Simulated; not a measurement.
# Transmission past a defect: SiC wire along [110], 2 atoms a period, H-terminated, Fe in place of one edge or surface C, part 2 of 4

Wanted: the relaxed defect and the transmission past it, beside the channels of the perfect wire.

DFT PBE, plane waves, PAW; relaxation of a wire's period (the session's first sound run).

So far. Step 2 (The relaxed wire): The cell's length comes to 3.155 Å with spin left out.

## (3) The perfect wire

This step: DFT PBE, plane waves, PAW; channels and complex bands of a perfect wire.

At the relaxed period the Bloch states of the perfect wire are found at each energy: those that move forward count the open channels, and those that decay describe how a disturbance dies away inside the wire itself. An energy step of 0.035 eV is under the 0.039 eV that the program asks for its thermal average at 300 K.

Input file input.yaml:

```yaml
crystal:
  lattice:
    - [9.39, 0.0, 0.0]
    - [0.0, 9.2, 0.0]
    - [0.0, 0.0, 3.1547204963]
  atoms:
    - { symbol: H, position: [0.362524868, 0.631398121, 0.0] }
    - { symbol: Si, position: [0.456773125, 0.500027171, 0.0] }
    - { symbol: C, position: [0.56670541, 0.500027171, 0.5] }
    - { symbol: H, position: [0.636549719, 0.40378615, 0.5] }
    - { symbol: H, position: [0.636549719, 0.596268192, 0.5] }
    - { symbol: H, position: [0.362524868, 0.368656221, 0.0] }
kpoints:
  mp_grid: { grid: [1, 1, 26] }
scf:
  occupations: { method: fermi_dirac, width: 0.05 }
hamiltonian:
  xc: pbe
output:
  transmission:
    e_range: [-1.26, 1.26]
    de: 0.035
    kmesh: [1, 1]
    reduced_basis: true
    leads: [[0, 0]]
basis:
  ecutwfc: "350 eV"
```

Run with:

```bash
> dft run input.yaml --threads 4 --pin off --max-ram 16384MiB --backend cpu --events-out ev --progress --plain --runs-dir out
```

Numbers of over 12 decimals in the logs are rounded to 6 here.

The log of the run:

```text
Warning: basis.ecutwfc = 350 eV is below the records' recommended 420 eV, and the density's cutoff is lower with it unless basis.ecutrho_ratio is high enough to keep the records' density cutoff: compare with a run at a higher cutoff
[...]
Crystal: 6 atoms, lattice volume = 272.530 Å³
Basis set: ecut = 350 eV, 4021 PW (Γ)
Bands: 12, of which v1, the nominal top of the filled ones, is band 6 counted from 1 (5 counted from 0)
Symmetry: 4 space group operations
[...]
k-points: 14 of 26
[...]
SCF iter   1: F=—  HF=-950.860571 eV  |F-HF|=—  |Δ(HF+E_count)|=         —  Δρ=1.61e-3  dr2=7.17e-3  ethr=1.77e-3  ⟨swp⟩=6.6  Hψ=1384  notcnv=0
[...]
SCF iter   7: F=-950.871445 eV  HF=-950.871445 eV  |F-HF|=6.17e-10  |Δ(HF+E_count)|=   2.06e-8  Δρ=1.91e-6  dr2=1.27e-8  ethr=8.33e-10  ⟨swp⟩=8.5  Hψ=814  notcnv=0
SCF 1 converged in 7 iterations: F = -950.871445 eV  dr2 = 1.27e-8
[...]
transmission: 4 of 24 steps passed
transmission: 8 of 24 steps passed
[...]
transmission: 24 of 24 steps passed
Second SCF, for the conductance: iteration 1, dr2 1.948e-8 eV
Second SCF, for the conductance: iteration 2, dr2 4.057e-9 eV
Second SCF, for the conductance: iteration 3, dr2 6.244e-10 eV
transmission: 4 of 24 steps passed
transmission: 8 of 24 steps passed
[...]
transmission: 24 of 24 steps passed
SCF converged after 7 iterations
Free energy (F): -950.871445 eV
[...]
Internal energy: -950.871445 eV  (E = F + TS)
E sigma→0 (E₀):  -950.871445 eV
Fermi energy:    -2.425704 eV
[...]
--- Band table (eV; the first three rows and the last of 14) ---
  k-point 0: bands = [... 2 lower, -9.4163, -6.4915, -6.1689, -4.9498, 0.1234, 0.8265, 1.2789, 1.5741, ... 2 higher]
  k-point 1: bands = [... 2 lower, -9.4054, -6.4872, -6.1743, -5.0384, 0.1572, 0.8669, 1.3091, 1.5952, ... 2 higher]
  k-point 2: bands = [... 2 lower, -9.3727, -6.4747, -6.1925, -5.2781, 0.2444, 0.9698, 1.3980, 1.6583, ... 2 higher]
  k-point 13: bands = [... 2 lower, -8.4568, -7.7588, -6.8855, -6.3373, 1.1295, 2.1719, 2.7577, 2.8590, ... 2 higher]
--- Transmission ---
  basis      : 625 plane waves across, 4 finite elements along
  points     : 1, standing for a mesh of 1 x 1
  filling    : by a second SCF (3 iterations) under fermi_dirac of width 0.025852 eV on a mesh of 1 x 1 x 43, whose Fermi level is -2.419642 eV
  energies   : 73 from -1.260000 to 1.260000 eV about the Fermi level, 0.035000 eV apart; the leads are filled to 0.000000 eV, and channels, transmission and decay are at 0.000000 eV
  crystal 0  : H4Si1C1, at the sites [0, 0], period 3.1547 Å: whole cells are its period
    offset         : up to 0.0000 Å between an atom of the period and one for which it stands
    channels       : 0.000000e0 a spin
    conductance    : none, crystal 0 has no channel at the energies, or these end too early or step too widely for 300 K: set another output.transmission.e_range or a lower de, or, where they end at an eighth of basis.ecutwfc, a higher one
    slowest decay  : 0.2824 /Å at (0.0000, 0.0000)
```

It took 49 s on 4 threads of Arm Neoverse V1, shared host; peak memory 0.6 GiB; 2.6 min of CPU time.

The column dr2 measures how far the density is from self-consistency, as an energy; F and HF (Harris–Foulkes) agree once it is small.

This step gave:

* channels at the energy nearest the Fermi level, one spin: 0
* slowest decay in the lead at the energy nearest the Fermi level: 0.2824 Å⁻¹
* band gap: 5.073 eV

The open channels of the lead, one spin stays at 0 for energy from -1.26 to 1.26 eV.

The slowest values at each energy, most degenerate partners merged, listed up to 1.5 1/Å. The Im kz of the slowest decaying states by energy, zero at the Fermi level:

```csv
energy (eV),decay 1 (Å⁻¹),decay 2 (Å⁻¹),decay 3 (Å⁻¹),decay 4 (Å⁻¹)
-1.190,0.246,0.647,0.706,1.05
-1.015,0.255,0.646,0.707,1.03
-0.805,0.264,0.644,0.706,0.997
-0.595,0.271,0.640,0.705,0.968
-0.385,0.277,0.635,0.702,0.938
-0.210,0.280,0.630,0.699,0.912
0.000,0.282,0.623,0.694,0.880
0.210,0.283,0.614,0.689,0.847
0.385,0.283,0.606,0.683,0.818
0.595,0.282,0.596,0.676,0.782
0.805,0.279,0.584,0.668,0.744
1.015,0.274,0.571,0.658,0.704
1.190,0.269,0.560,0.650,0.669
```

By hand: a barrier of this wire, of length L, would pass T ∝ exp(−2κL) at this energy; with κ = 0.282 Å⁻¹ one decade takes ln 10 / (2κ) = 4.08 Å.

At the computed energy nearest the Fermi level there are 0 channels a spin; the gap is 5.07 eV.

[end of part 2 of 4]

[Logs are printed without paths, hosts, clocks, repeated set-up lines and the standing remarks that a program may print on its own settings, such as how far it seeks lower states.]

[Hosts, paths, dates, database ids (printed as entryN), source tags and the programs' standing remarks are cut or masked in the printed files.]
